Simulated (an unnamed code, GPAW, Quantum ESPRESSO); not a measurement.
# Photoemission of O bridging a bond of graphene in every 14 sites, part 2 of 9

Wanted: the XPS lines and the band structure of O bridging a bond of graphene in every 14 sites.

unnamed code, Quantum ESPRESSO 7.5 and GPAW 26.7.0; DFT, PBE, plane-wave PAW, default files, scalar-relativistic (the session's first sound run).

So far, work function, upper face (eV): step 2 (the plain sheet) 4.25.

### Step 3. Relaxation

System of this step: C14O. The cell holds 15 atoms: 1 O and 14 C. Cell: a = 6.527 Å, b = 6.527 Å, c = 15.320 Å, α = 90.0°, β = 90.0°, γ = 120.0°. It derives from C. How the cell was made: modified sheet; group set over a bond; group: O. Vacuum lies along c.

Levels and vacuum steps follow bond lengths, so the atoms are relaxed first. A dipole correction cancels the field between unlike faces.

The input, input.yaml:

```yaml
crystal:
  lattice:
    - [6.1675, 2.1364846711, 0.0]
    - [-4.934, 4.2729693423, 0.0]
    - [0.0, 0.0, 15.3198035569]
  atoms:
    - { symbol: O, position: [0.64040625, 0.927665346, 0.543075081], spin: 0.3 }
    - { symbol: C, position: [0.188993411, 0.238223293, 0.460627758], spin: 0.3 }
    - { symbol: C, position: [0.619939795, 0.524189726, 0.460541499], spin: 0.3 }
    - { symbol: C, position: [0.904832665, 0.374192243, 0.460077566], spin: 0.3 }
    - { symbol: C, position: [0.811593836, 0.761497111, 0.459984603], spin: 0.3 }
    - { symbol: C, position: [0.096385244, 0.621099712, 0.459831967] }
    - { symbol: C, position: [0.379857806, 0.470315049, 0.458995748] }
    - { symbol: C, position: [0.33118583, 0.661978393, 0.45899367], spin: 0.3 }
    - { symbol: C, position: [0.237690449, 0.049156073, 0.458891003] }
    - { symbol: C, position: [0.045279386, 0.807602184, 0.458356179], spin: 0.3 }
    - { symbol: C, position: [0.95208171, 0.187186091, 0.458217623], spin: 0.3 }
    - { symbol: C, position: [0.666491195, 0.334158869, 0.45754548] }
    - { symbol: C, position: [0.763478982, 0.953386086, 0.457536817], spin: 0.3 }
    - { symbol: C, position: [0.475405534, 0.096152328, 0.457424148], spin: 0.3 }
    - { symbol: C, position: [0.523816201, 0.907482217, 0.456924919], spin: 0.3 }
magnetization:
  spin_polarized: true
kpoints:
  mp_grid: { grid: [6, 6, 1] }
scf:
  occupations: { method: fermi_dirac, width: 0.03 }
  n_extra_bands: 13
hamiltonian:
  xc: pbe
  pseudopotentials: { kind: paw }
output:
  forces: true
  write_potential: true
  volumetric_format: []
efield:
  axis: 3
  dipole_correction: true
relax:
  f_tol: 0.03
  max_steps: 45
```

On the command line:

```sh
dft run input.yaml --threads 8 --pin off --max-ram 22528MiB --backend cpu --events-out ev --progress --plain --runs-dir out
```

Numbers of over 12 decimals in the logs are rounded to 6 here.

Log:

```text
Warning: the band count 44 (scf.n_extra_bands) hosts the net moment |M| = 3.3000 μB (N_el = 62) but caps the reachable moment at 2·n_bands − N_el = 26.0000 μB, below the 48 bands that the automatic rule leaves for it — a moment growing past the seed, or the majority channel's smearing tail, pins there with fewer empty majority states than that count leaves; raise or omit scf.n_extra_bands unless the cap is intended
[...]
Crystal: 15 atoms, lattice volume = 565.223 Å³
Basis set: ecut = 420 eV, 10995 PW (Γ), exchange–correlation on 90×90×216 points (8 copies of the dense FFT grid, shifted against one another)
Bands: 44, of which v1, the nominal top of the filled ones, is band 31 counted from 1 (30 counted from 0)
Symmetry: 1 space group operations
k-points: 20 of 36 (time reversal used)
[...]
Starting moments: Σ|m| = 3.3 μB on 11 of 15 sites
[...]
SCF iter   1: F=—  HF=-4083.336277 eV  |F-HF|=—  |Δ(HF+E_count)|=         —  Δρ=3.69e-2 (↑2.87e-2 ↓3.69e-2)  dr2=1.92e1  dr2_m=4.46e-1  M=0.057 μB ∫|m|=0.386 μB  β_m=0.30  ethr=3.10e-3  p=0.000 e·Å  D=6.95e-8 V/Å  ΔV_dip=-0.00 eV  dr2_dipole=3.45e-2  V_vac-E_F(+/−)=8.37/8.37 eV  ⟨swp⟩=17.2  Hψ=13333  notcnv=0  defer=22
efield: sawtooth ramp at fractional position 0.9500 (placed from the atoms, in the widest stretch of the axis that holds none; the zero of the levels goes with the place), width 0.1000; the density the first Hamiltonian is built on has a dipole p = 0.000 e·Å; the dipole correction subtracts the counter field D = 6.95e-8 V/Å, which shifts the + side's vacuum level by -0.00 eV against the − side's; the planar-averaged density in the ramp window peaks in size at 6.6e-7 e/Å³
[...]
spin=Collinear: Resta preconditioning applied to the charge; magnetization (m = ρ↑ − ρ↓) channel mixes plain (no charge-response kernel on spin).
SCF iter   2: F=—  HF=-4078.793603 eV  |F-HF|=—  |Δ(HF+E_count)|=    4.54e0  Δρ=2.37e-2 (↑1.85e-2 ↓2.37e-2)  dr2=7.57e0  dr2_m=2.26e-1  M=0.047 μB ∫|m|=0.318 μB  β_m=0.30  ethr=3.10e-3  p=-0.098 e·Å  D=-3.14e-2 V/Å  ΔV_dip=0.48 eV  dr2_dipole=1.23e-3  V_vac-E_F(+/−)=7.25/6.77 eV  ⟨swp⟩=2.9  Hψ=3587  notcnv=0  defer=322  κ⁻¹=1.0e0(r=1)
[...]
SCF iter   7: F=—  HF=-4076.157501 eV  |F-HF|=—  |Δ(HF+E_count)|=   6.10e-3  Δρ=1.30e-3 (↑1.28e-3 ↓1.30e-3)  dr2=1.06e-4  dr2_m=8.63e-3  M=0.006 μB ∫|m|=0.148 μB  β_m=0.30  ethr=1.25e-6  p=-0.189 e·Å  D=-6.05e-2 V/Å  ΔV_dip=0.93 eV  dr2_dipole=2.91e-7  V_vac-E_F(+/−)=5.23/4.30 eV  ⟨swp⟩=2.2  Hψ=2792  notcnv=0  defer=252
[...]
spin-set hold released at iteration 7 (site moments contracting): the magnetisation degrees of freedom join the quasi-Newton model from the next iteration; the mixer history was flushed
SCF iter   8: F=—  HF=-4076.160639 eV  |F-HF|=—  |Δ(HF+E_count)|=   3.14e-3  Δρ=9.50e-4 (↑9.35e-4 ↓9.50e-4)  dr2=4.84e-5  dr2_m=4.59e-3  M=0.004 μB ∫|m|=0.132 μB  β_m=0.65  ethr=1.72e-7  p=-0.189 e·Å  D=-6.04e-2 V/Å  ΔV_dip=0.93 eV  dr2_dipole=7.48e-8  V_vac-E_F(+/−)=5.22/4.30 eV  ⟨swp⟩=2.1  Hψ=2803  notcnv=0  defer=250
density mixer auto → msr1: gapped (density of states about μ 0.17 of a free-electron gas's, 50 screened modes)
SCF iter   9: F=—  HF=-4076.164381 eV  |F-HF|=—  |Δ(HF+E_count)|=   3.74e-3  Δρ=1.43e-4 (↑1.43e-4 ↓1.42e-4)  dr2=3.96e-6  dr2_m=1.04e-4  M=0.000 μB ∫|m|=0.070 μB  β_m=0.82  ethr=3.63e-8  p=-0.188 e·Å  D=-6.03e-2 V/Å  ΔV_dip=0.92 eV  dr2_dipole=5.08e-8  V_vac-E_F(+/−)=5.21/4.29 eV  ⟨swp⟩=12.2  Hψ=16951  notcnv=0
[...]
SCF iter  16: F=-4076.164643 eV  HF=-4076.164643 eV  |F-HF|=1.75e-9  |Δ(HF+E_count)|=   1.48e-8  Δρ=1.05e-6 (↑1.04e-6 ↓1.05e-6)  dr2=4.39e-9  dr2_m=4.97e-9  M=-0.000 μB ∫|m|=0.000 μB  ethr=7.20e-11  p=-0.188 e·Å  D=-6.03e-2 V/Å  ΔV_dip=0.92 eV  dr2_dipole=2.08e-11  V_vac-E_F(+/−)=5.21/4.29 eV  ⟨swp⟩=6.8  Hψ=10762  notcnv=0
WARN: the starting moments were not kept: the SCF closed with an absolute magnetisation of 1.1e-4 μB, where they sum to 3.3 μB in size (11 sites). That is at most 0.1 of that sum. Measured as dr2_m measures the in/out step, that magnetisation stands 1.3e-9 eV from none, at or under the dr2_threshold of 2.3e-5 eV: it is no larger than a step whose dr2_m would equal this threshold. The system may hold no moment; this S [...]
SCF 1 converged in 16 iterations: F = -4076.164643 eV  dr2 = 4.39e-9
[...]
relax step   1: F+E_penalty+E_count = -4076.16464277 eV  Δ(F+E_penalty+E_count) = +0.000e0 eV  max|allowed force component| = 3.184e0 eV/Å  Δτ_max = 0.0000 Å  (16 SCF iters, dr2 threshold 2.25e-5 eV, accepted)
[...]
Starting moments: Σ|m| = 3.3 μB on 11 of 15 sites; this step starts from the density that it was given
[...]
iter 1 solved again at ethr=9.22e-4 eV; its pass at ethr=3.10e-3 eV (dr2=5.72e-1 eV) is discarded
SCF iter   1: F=—  HF=-4077.175444 eV  |F-HF|=—  |Δ(HF+E_count)|=         —  Δρ=8.90e-3 (↑7.99e-3 ↓8.90e-3)  dr2=5.71e-1  dr2_m=8.71e-3  M=-0.002 μB ∫|m|=0.057 μB  β_m=0.30  ethr=9.22e-4  p=-0.188 e·Å  D=-6.03e-2 V/Å  ΔV_dip=0.92 eV  dr2_dipole=1.02e-3  V_vac-E_F(+/−)=5.26/4.34 eV  ⟨swp⟩=1.1  Hψ=9521  notcnv=0  defer=234
efield: sawtooth ramp at fractional position 0.9500 (handed on by an earlier solve), width 0.1000; the density the first Hamiltonian is built on has a dipole p = -0.188 e·Å; the dipole correction subtracts the counter field D = -6.03e-2 V/Å, which shifts the + side's vacuum level by +0.92 eV against the − side's; the planar-averaged density in the ramp window peaks in size at 6.7e-7 e/Å³
[...]
spin=Collinear: LDOS preconditioning applied to the charge; magnetization (m = ρ↑ − ρ↓) channel mixes plain (no charge-response kernel on spin).
SCF iter   2: F=—  HF=-4077.070462 eV  |F-HF|=—  |Δ(HF+E_count)|=   1.05e-1  Δρ=5.71e-3 (↑5.11e-3 ↓5.71e-3)  dr2=1.87e-1  dr2_m=4.95e-3  M=-0.002 μB ∫|m|=0.042 μB  β_m=0.30  ethr=9.21e-4  p=-0.181 e·Å  D=-5.78e-2 V/Å  ΔV_dip=0.89 eV  dr2_dipole=4.06e-6  V_vac-E_F(+/−)=5.29/4.41 eV  ⟨swp⟩=2.4  Hψ=2204  notcnv=0  defer=234  κ⁻¹=1.0e0(r=1)
density mixer auto → broyden: no gap read (density of states about μ 0.14 of a free-electron gas's, 50 screened modes)
SCF iter   3: F=—  HF=-4077.046676 eV  |F-HF|=—  |Δ(HF+E_count)|=   2.38e-2  Δρ=1.70e-3 (↑1.67e-3 ↓1.70e-3)  dr2=1.30e-2  dr2_m=1.08e-3  M=-0.001 μB ∫|m|=0.022 μB  β_m=0.31  ethr=3.01e-4  p=-0.192 e·Å  D=-6.14e-2 V/Å  ΔV_dip=0.94 eV  dr2_dipole=1.44e-4  V_vac-E_F(+/−)=5.36/4.42 eV  ⟨swp⟩=2.2  Hψ=2986  notcnv=0  defer=259  κ⁻¹=3.4e-2(r=2)
[...]
SCF iter   8: F=-4077.052191 eV  HF=-4077.052190 eV  |F-HF|=6.92e-7  |Δ(HF+E_count)|=   1.97e-6  Δρ=4.41e-6 (↑4.41e-6 ↓4.17e-6)  dr2=1.61e-7  dr2_m=2.25e-8  M=-0.000 μB ∫|m|=0.000 μB  ethr=2.89e-9  p=-0.201 e·Å  D=-6.43e-2 V/Å  ΔV_dip=0.98 eV  dr2_dipole=1.02e-10  V_vac-E_F(+/−)=5.39/4.40 eV  ⟨swp⟩=7.5  Hψ=12095  notcnv=0
the starting moments were not kept: the SCF closed with an absolute magnetisation of 2.0e-4 μB, where they sum to 3.3 μB in size (11 sites). That is at most 0.1 of that sum. Measured as dr2_m measures the in/out step, that magnetisation stands 4.5e-9 eV from none, at or under the dr2_threshold of 1.0e-4 eV: it is no larger than a step whose dr2_m would equal this threshold.
SCF 2 converged in 8 iterations: F = -4077.052191 eV  dr2 = 1.61e-7
[...]
relax step   2: F+E_penalty+E_count = -4077.05219070 eV  Δ(F+E_penalty+E_count) = -8.875e-1 eV  max|allowed force component| = 1.156e0 eV/Å  Δτ_max = 0.1633 Å  (8 SCF iters, dr2 threshold 1.00e-4 eV, accepted)
SCF iter   1: F=—  HF=-4077.178674 eV  |F-HF|=—  |Δ(HF+E_count)|=         —  Δρ=1.86e-3 (↑1.68e-3 ↓1.86e-3)  dr2=3.65e-2  dr2_m=2.91e-4  M=-0.000 μB ∫|m|=0.012 μB  β_m=0.30  ethr=5.22e-4  p=-0.201 e·Å  D=-6.43e-2 V/Å  ΔV_dip=0.98 eV  dr2_dipole=5.26e-4  V_vac-E_F(+/−)=5.37/4.39 eV  ⟨swp⟩=4.4  Hψ=4392  notcnv=0  defer=274
[...]
SCF iter   7: F=-4077.168793 eV  HF=-4077.168793 eV  |F-HF|=3.70e-7  |Δ(HF+E_count)|=   9.67e-7  Δρ=3.93e-6 (↑3.89e-6 ↓3.93e-6)  dr2=1.11e-7  dr2_m=1.30e-8  M=-0.000 μB ∫|m|=0.000 μB  ethr=1.62e-9  p=-0.181 e·Å  D=-5.80e-2 V/Å  ΔV_dip=0.89 eV  dr2_dipole=4.96e-11  V_vac-E_F(+/−)=5.30/4.41 eV  ⟨swp⟩=7.1  Hψ=11828  notcnv=0
[...]
SCF 3 converged in 7 iterations: F = -4077.168793 eV  dr2 = 1.11e-7
[...]
relax step   3: F+E_penalty+E_count = -4077.16879296 eV  Δ(F+E_penalty+E_count) = -1.166e-1 eV  max|allowed force component| = 4.977e-1 eV/Å  Δτ_max = 0.0476 Å  (7 SCF iters, dr2 threshold 8.34e-5 eV, accepted)
[...]
relax step   4: F+E_penalty+E_count = -4077.20584165 eV  Δ(F+E_penalty+E_count) = -3.705e-2 eV  max|allowed force component| = 7.991e-2 eV/Å  Δτ_max = 0.0508 Å  (9 SCF iters, dr2 threshold 3.26e-5 eV, accepted)
[...]
relax step   5: F+E_penalty+E_count = -4077.20632838 eV  Δ(F+E_penalty+E_count) = -4.867e-4 eV  max|allowed force component| = 4.746e-2 eV/Å  Δτ_max = 0.0095 Å  (10 SCF iters, accepted)
SCF iter   1: F=—  HF=-4077.206648 eV  |F-HF|=—  |Δ(HF+E_count)|=         —  Δρ=1.37e-4 (↑1.25e-4 ↓1.37e-4)  dr2=2.23e-4  dr2_m=1.11e-6  M=0.000 μB ∫|m|=0.001 μB  β_m=0.30  ethr=3.08e-6  p=-0.174 e·Å  D=-5.57e-2 V/Å  ΔV_dip=0.85 eV  dr2_dipole=2.24e-7  V_vac-E_F(+/−)=5.29/4.44 eV  ⟨swp⟩=2.0  Hψ=3838  notcnv=0  defer=286
[...]
SCF iter   9: F=-4077.206564 eV  HF=-4077.206564 eV  |F-HF|=1.96e-11  |Δ(HF+E_count)|=  1.20e-10  Δρ=6.11e-8 (↑5.91e-8 ↓6.11e-8)  dr2=9.82e-12  dr2_m=1.41e-11  M=-0.000 μB ∫|m|=0.000 μB  ethr=1.00e-12  p=-0.174 e·Å  D=-5.57e-2 V/Å  ΔV_dip=0.85 eV  dr2_dipole=8.77e-15  V_vac-E_F(+/−)=5.29/4.44 eV  ⟨swp⟩=5.0  Hψ=8160  notcnv=0
[...]
SCF 6 converged in 9 iterations: F = -4077.206564 eV  dr2 = 9.82e-12
relax step   6: F+E_penalty+E_count = -4077.20656439 eV  Δ(F+E_penalty+E_count) = -2.360e-4 eV  max|allowed force component| = 8.841e-3 eV/Å  Δτ_max = 0.0034 Å  (9 SCF iters, accepted)
NSCF: frozen V_eff on 20 k-points
the band table was solved once a step of the walk had ended and its energy, with any forces and stress, was formed, with the checks that follow a solve (14103 applications of the Hamiltonian). They found nothing against the state; the energy, forces and stress were not computed again (output.eigenvalues in the input reference)
[...]
SCF converged after 9 iterations
Stability not checked: this state was not tested for a lower state beside it, because the mixer in use, unlike msr1, does not test its closes by its own steps (another_mixer; see scf.mixing.algorithm and scf.lower_state_search)
Magnetization: -0.0000 μB (31.0000 up, 31.0000 down)
Absolute magnetization: 0.0000 μB (∫|ρ↑−ρ↓|, with the PAW one-centre terms)
[...]
Per-site moments (μB) at R_I (Å): [(-1.878522156764526e-7, 0.603226), (-1.0968048264164579e-7, 0.578147), (-1.021465181703653e-7, 0.582959), (-8.359269053841283e-8, 0.578793), (1.0782516602945317e-7, 0.573832), (8.173696349296899e-8, 0.578128), (9.36217096436179e-8, 0.578765), (-1.654888988155906e-7, 0.578128), (1.1090698326172878e-8, 0.573835), (-8.591344782191476e-8, 0.573832), (1.6158799516626612e-7, 0.578147), (7.975993609522917e-8, 0.582959), (8.045554765561518e-9, 0.603226), (3.040498337292022e-8, 0.573835), (7.63451303176935e-8, 0.603241)]
Free energy (F): -4077.206564 eV
[...]
Internal energy: -4077.205483 eV  (E = F + TS)
E sigma→0 (E₀):  -4077.206024 eV
Entropy (-TS):   -0.001081 eV (-0.072 meV/atom)
Fermi energy:    -2.181769 eV
Dipole field:    D = -0.055686 V/Å  (p = -0.173942 e·Å, saw-weighted, corrected)
Work function:   Φ+ = 5.2890 eV   Φ− = 4.4359 eV
Levels:          The Fermi level and band energies are counted from a zero that moves with the ramp; work functions are not
[...]
--- Forces (eV/Å), atoms counted from 1 ---
  atom   1  O      0.00163952    -0.00090676     0.00034655
  atom   2  C      0.00192339    -0.00447459     0.00004940
  atom   3  C      0.00084242    -0.00151730     0.00024927
  atom   4  C     -0.00224049    -0.00696924     0.00150640
  atom   5  C     -0.00159075     0.00269345     0.00086027
  atom   6  C     -0.00156858    -0.00012297    -0.00132124
  atom   7  C     -0.00049207     0.00294318    -0.00000483
  atom   8  C     -0.00058846    -0.00185940    -0.00185391
  atom   9  C     -0.00247618     0.00412837     0.00119383
  atom  10  C      0.00156686    -0.00433302    -0.00067879
  atom  11  C     -0.00111987     0.00380396    -0.00102569
  atom  12  C      0.00594200     0.00783863    -0.00067253
  atom  13  C      0.00026175    -0.00455740    -0.00169702
  atom  14  C     -0.00077913    -0.00550679     0.00259459
  atom  15  C     -0.00132071     0.00884066     0.00045415
  max |Σ_I F_I| component: 7.67e-7 eV/Å
--- Band table (eV; the first three rows and the last of 40) ---
  k-point 0 ↑: bands = [... 27 lower, -5.1219, -4.8913, -4.2534, -4.2117, -0.5343, 1.5348, 1.9423, 1.9565, ... 9 higher]
  k-point 1 ↑: bands = [... 27 lower, -5.2034, -4.8381, -4.2185, -4.0993, -0.4774, 0.8342, 1.5191, 1.6617, ... 9 higher]
  k-point 2 ↑: bands = [... 27 lower, -5.0602, -4.3955, -4.0492, -3.6834, -0.6064, 0.0680, 0.9330, 1.6947, ... 9 higher]
  k-point 19 ↓: bands = [... 27 lower, -4.5386, -4.5204, -3.6297, -3.2918, -1.1421, -0.4573, 0.7188, 2.1392, ... 9 higher]
--- Relaxed structure (6 steps of the walk, 6 accepted, 0 SCFs on fresh bases) ---
  F+E_penalty+E_count = -4077.20656439 eV   max|allowed force component| = 8.841e-3 eV/Å
  atoms:
    - { symbol: O, position: [0.642478, 0.927678, 0.555879] }
    - { symbol: C, position: [0.190222, 0.239361, 0.452380] }
    - { symbol: C, position: [0.620480, 0.523177, 0.455990] }
    - { symbol: C, position: [0.904156, 0.378402, 0.454466] }
    - { symbol: C, position: [0.813298, 0.757635, 0.458072] }
    - { symbol: C, position: [0.094785, 0.615884, 0.452396] }
    - { symbol: C, position: [0.380847, 0.476838, 0.454474] }
    - { symbol: C, position: [0.328023, 0.660391, 0.456799] }
    - { symbol: C, position: [0.238385, 0.048073, 0.454033] }
    - { symbol: C, position: [0.046618, 0.807164, 0.454059] }
    - { symbol: C, position: [0.956970, 0.194830, 0.456789] }
    - { symbol: C, position: [0.664487, 0.332043, 0.455974] }
    - { symbol: C, position: [0.767499, 0.952628, 0.473856] }
    - { symbol: C, position: [0.471704, 0.097588, 0.458022] }
    - { symbol: C, position: [0.517486, 0.902594, 0.473835] }
```

Wall time 31 s (8 threads of AMD EPYC 9R45, shared host); peak memory 1.8 GiB.

Step by step:

```csv
step,energy less that of the first step (eV),largest force component (eV/Å)
1,0.0000,3.1836
2,-0.8875,1.1555
3,-1.0041,0.4977
4,-1.0412,0.0799
5,-1.0417,0.0475
6,-1.0419,0.0088
```

The atoms that moved most (Å):

```csv
atom,dx,dy,dz,length
C15,-0.015,-0.034,0.259,0.262
C13,0.029,0.005,0.250,0.252
O1,0.013,0.004,0.196,0.197
C2,0.002,0.007,-0.126,0.127
C6,0.016,-0.026,-0.114,0.118
C4,-0.025,0.017,-0.086,0.091
C7,-0.026,0.030,-0.069,0.080
C9,0.010,-0.003,-0.074,0.075
```

Numbers from this step:

```yaml
free_energy: -4077.2066 eV
energy_at_zero_smearing: -4077.2060 eV
smearing_term_ts: 0.001081 eV
fermi_energy: -2.182 eV
symmetry_operations: 1
work_function_upper_face: 5.289 eV
work_function_lower_face: 4.436 eV
```

The relaxation ends 69 meV an atom lower, with a largest force component of 0.0088 eV/Å. The starting moments have collapsed: the run ends non-magnetic.

(Continued in part 3 of 9.)

[Logs are printed without paths, hosts, clocks, repeated set-up lines and the standing remarks that a program may print on its own settings, such as how far it seeks lower states.]

[Hosts, paths, dates, database ids (printed as entryN), source tags and the programs' standing remarks are cut or masked in the printed files.]

[Maps of the electrostatic potential energy from the unnamed code leave out the sawtooth potential of an applied field or a dipole correction, so their vacuum need not be flat; work functions include it.]
